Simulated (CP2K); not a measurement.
# NEXAFS of 1,2-azaborine from linear-response TDDFT, part 3 of 3

Where do the core excitations of 1,2-azaborine lie (C K edge), and which settings decide that?

CP2K 2026.2; core excitations of 1,2-azaborine by linear-response TDDFT with core-valence separation.

So far. Step 6 (Another basis, C K edge): Against PBEh(45%) in aug-cc-pVDZ, the leading lines move by -0.32 eV (C1, to 280.68), -0.33 eV (C2, to 281.43), -0.30 eV (C3, to 281.65) and -0.35 eV (C6, to 280.00); the strength of C1's goes from 0.0530 to 0.0560. The next line of C1 over the strength cut lies 3.13 eV higher, against 3.07.

## Step 8: Another input, C K edge

Level of this step: core excitations by linear-response TDDFT with core-valence separation, all-electron GAPW, PBEh(45%) (CP2K).

In this try the input is made faulty on purpose, to show what that does.

The input, run.inp:

```
&GLOBAL
  PROJECT mol
  RUN_TYPE ENERGY
  PRINT_LEVEL LOW
  PREFERRED_DIAG_LIBRARY SCALAPACK
&END GLOBAL
&FORCE_EVAL
  &DFT
    BASIS_SET_FILE_NAME EMSL_BASIS_SETS
    POTENTIAL_FILE_NAME POTENTIAL
    AUTO_BASIS RI_XAS MEDIUM
    CHARGE 0
    &MGRID
      CUTOFF 300
      REL_CUTOFF 50
      NGRIDS 5
    &END MGRID
    &QS
      METHOD GAPW
    &END QS
    &POISSON
      PERIODIC NONE
      PSOLVER WAVELET
    &END POISSON
    &SCF
      SCF_GUESS ATOMIC
      EPS_SCF 1.0E-07
      MAX_SCF 3
    &END SCF
    &XC
      &XC_FUNCTIONAL
        &HYB_GGA_XC_PBEH
          _BETA 0.45
        &END HYB_GGA_XC_PBEH
      &END XC_FUNCTIONAL
      &HF
        FRACTION 0.45
        &MEMORY
          MAX_MEMORY 6000
        &END MEMORY
      &END HF
    &END XC
    &XAS_TDP
      &DONOR_STATES
        DEFINE_EXCITED BY_INDEX
        ATOM_LIST 1 2 3 6
        STATE_TYPES 1s 1s 1s 1s
        N_SEARCH 6
        LOCALIZE
      &END DONOR_STATES
      TAMM_DANCOFF T
      N_EXCITED 30
      GRID C 150 200
      &KERNEL
        RI_REGION 3
        &XC_FUNCTIONAL
          &HYB_GGA_XC_PBEH
            _BETA 0.45
          &END HYB_GGA_XC_PBEH
        &END XC_FUNCTIONAL
        &EXACT_EXCHANGE
          FRACTION 0.45
        &END EXACT_EXCHANGE
      &END KERNEL
    &END XAS_TDP
    &LOCALIZE
    &END LOCALIZE
  &END DFT
  &SUBSYS
    &CELL
      ABC 14 14 14
      PERIODIC NONE
    &END CELL
    &TOPOLOGY
      &CENTER_COORDINATES
      &END CENTER_COORDINATES
    &END TOPOLOGY
    &COORD
      C     1.164787   -0.786849    0.003846
      C    -0.121846   -1.387934    0.075668
      C    -1.249585   -0.603153    0.070412
      N    -1.148473    0.760388   -0.003316
      B     0.103694    1.470367   -0.078793
      C     1.325743    0.585380   -0.072408
      H     2.034051   -1.450523    0.010315
      H    -0.229484   -2.469440    0.134589
      H    -2.251786   -1.026795    0.123045
      H    -2.032322    1.263174   -0.001873
      H     0.062937    2.666266   -0.137235
      H     2.342282    0.979119   -0.124251
    &END COORD
    &KIND C
      BASIS_SET aug-cc-pVDZ
      POTENTIAL ALL
    &END KIND
    &KIND N
      BASIS_SET aug-cc-pVDZ
      POTENTIAL ALL
    &END KIND
    &KIND B
      BASIS_SET aug-cc-pVDZ
      POTENTIAL ALL
    &END KIND
    &KIND H
      BASIS_SET aug-cc-pVDZ
      POTENTIAL ALL
    &END KIND
  &END SUBSYS
&END FORCE_EVAL
```

Command:

```console
OMP_NUM_THREADS=2 cp2k.psmp -i run.inp -o run.out
```

Numbers of over 12 decimals in the logs are rounded to 6 here.

The program printed:

```text
[banner, memory and clock lines left out]
 [... set-up lines ...]
 [... banner ...]
 TOTAL NUMBERS AND MAXIMUM NUMBERS
  Total number of            - Atomic kinds:                                   4
                             - Atoms:                                         12
                             - Shell sets:                                    78
                             - Shells:                                        84
                             - Primitive Cartesian functions:                144
                             - Cartesian basis functions:                    204
                             - Spherical basis functions:                    192
  Maximum angular momentum of the orbital basis functions:                     2
 SCF PARAMETERS         Density guess:                                    ATOMIC
                        max_scf:                                               3
                        max_scf_history:                                       0
                        max_diis:                                              4
                        eps_scf:                                        1.00E-07
                        eps_scf_history:                                0.00E+00
                        eps_diis:                                       1.00E-01
                        eps_eigval:                                     1.00E-05
                        level_shift [a.u.]:                             0.000000
                        Mixing method:                           DIRECT_P_MIXING
                        No outer SCF
 Extrapolation method: initial_guess
 Number of electrons:                                                         42
 Number of occupied orbitals:                                                 21
 Number of molecular orbitals:                                                21
 Number of orbital functions:                                                192
 Number of independent orbital functions:                                    192
 SCF WAVEFUNCTION OPTIMIZATION
  Step     Update method      Time    Convergence         Total energy    Change
     1 P_Mix/Diag. 0.40E+00   19.2     1.80643599      -237.2098985411 -2.37E+02
     2 P_Mix/Diag. 0.40E+00    4.1     0.92865809      -236.2785137023  9.31E-01
     3 P_Mix/Diag. 0.40E+00    4.1     0.50928219      -235.8587014772  4.20E-01
  Leaving inner SCF loop after reaching     3 steps.
  Electronic density on regular grids:        -30.8621046897       11.1378953103
  Core density on regular grids:               42.0000000000       -0.0000000000
  Hard and soft densities (Lebedev):         -243.4969037768     -232.3590081049
  Total Rho_soft + Rho1_hard - Rho1_soft      -42.0000003615
  Total charge density (r-space):              -0.0000003615
  Total Rho_soft + Rho0_soft (g-space):        -0.0000004356
  Overlap energy of the core charge distribution:               1.82526e-05
  Self energy of the core charge distribution:               -188.965745
  Core Hamiltonian energy:                                    -41.410241
  Hartree energy:                                              75.586976
  Exchange-correlation energy:                                 -7.671465
  Hartree-Fock Exchange energy:                               -14.916420
  GAPW| Exc from hard and soft atomic rho1:                   -11.857192
  GAPW| local Eh = 1 center integrals:                        -46.624632
  Total energy:                                              -235.858701
 *******************************************************************************
 *   ___                                                                       *
 *  /   \                                                                      *
 * [ABORT]                                                                     *
 *  \___/     SCF run NOT converged. To continue the calculation regardless,   *
 *    |             please set the keyword IGNORE_CONVERGENCE_FAILURE.         *
 *  O/|                                                                        *
 * /| |                                                                        *
 * / \                                                            qs_scf.F:702 *
 *******************************************************************************
```

Wall time 30 s (2 threads of Arm Neoverse V1, shared host); peak memory 2.1 GiB.

The run stopped without converging, so none of its numbers is a property of the system.

The fault put into the input: the SCF is cut at three steps.

## Step 9: The C K edge level by level

```
           level  exact exchange (%)  C1 (eV)  C2 (eV)  C3 (eV)  C6 (eV)
       PBEh(45%)                  45   281.00   281.76   281.95   280.35
       BHandHLYP                  50   283.12   283.90   284.05   282.42
PBEh(45%) + GW2X                  45   286.84   287.49   287.70   285.94
```

Leading lines.

## Step 10: Results

```
C 1s ionisation energy, PBEh(45%) + GW2X  : C1 292.11, C2 291.62, C3 293.04 and C6 290.71 eV
C K edge, leading lines, PBEh(45%) + GW2X : C1 286.84 eV, C2 287.49 eV, C3 287.70 eV and C6 285.94 eV
```

In words: ZORA raises the C K line by 0.24 eV in this basis. At the C K edge the leading line of C1 moves from 281.0 eV (PBEh(45%)) to 283.1 eV (BHandHLYP); with GW2X it lies at 286.8 eV (PBEh(45%)). At PBEh(45%) + GW2X the leading lines run from C6 (bonded to B, C and H) to C3 (bonded to C, N and H) over 1.76 eV. Lines are vertical, at one geometry, with no vibrational structure. GW2X ionisation energies and lines can be off by 1 to 2 eV either way, and a good line position may hide errors that cancel. These values hold no scalar relativity, about 0.1 eV for C 1s. Rydberg lines, and the discretised continuum above threshold, depend on the basis and the box.

[Banner, clock and machine lines of the logs are left out without a mark of their own.]

[Logs are printed without paths, hosts, clocks, repeated set-up lines and the standing remarks that a program may print on its own settings, such as how far it seeks lower states.]

[Hosts, paths, dates, database ids (printed as entryN), source tags and the programs' standing remarks are cut or masked in the printed files.]
